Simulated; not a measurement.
# The potential step between two gates: 1T-ZrS2 under 1T-CoBrI, AC

Two oppositely charged gates put a neutral stack in a displacement field D. The voltage between them is D/ε₀ times an electrical distance, shorter than the real one because the stack screens.

**Method.** Plane waves with PAW datasets (the program's set soft_2), PBE-D3(BJ); isolated slab, charged sheets 6 Å from the outer atoms behind model barriers, atoms held. Voltages count from the uncharged case.

```tsv
run	D/ε₀ (V/nm)	step in an electron's potential, upper less lower gate (eV)
run 1	−1.810	−1.855
run 2	0.000	0.000
run 3	0.905	0.926
run 4	1.810	1.850
run 5	2.714	2.774
run 6	3.619	?
```

**Question.** What value belongs in the row marked “?”, and how far can the other rows tell?

A least-squares line through the 5 rows shown has slope 1.0232 and intercept −0.0016; no row lies more than 0.002 eV off it. The size of the slope, 1.023 nm, is the electrical distance; the sheets are 2.138 nm apart, and screening reaches beyond the outer atoms. At 3.619 it gives 1.0232 × 3.619 + (−0.0016) = 3.701 eV, beyond the rows fitted. Rounding and scatter of the rows alone allow about ±0.002 eV there.

The run itself gives 3.697 eV: a miss of −0.004 eV, or 0.1 % of the value. Screening stays linear to within 1 % over this range.

Caveats: The gates are model sheets, not atoms. Spin-orbit coupling is left out, which changes the bands of elements this heavy.

Wall times in the study that this comes from, which may hold more runs than are used here (PBE-D3(BJ), spin-polarised, ZrCoS2IBr, 6 atoms, cutoff 420 eV), all on 4 threads of Arm Neoverse V1, shared host:

| run | k-mesh | runs | wall time |
| --- | --- | --- | --- |
| cell relaxation | 12×12×1 | 1 | 5 min |
| SCF, bands and DOS | 24×24×1 | 3 | 3.6 to 3.8 min each |
| SCF and bands | 24×24×1 | 3 | 3.5 min each |

[Logs are printed without paths, hosts, clocks, repeated set-up lines and the standing remarks that a program may print on its own settings, such as how far it seeks lower states.]
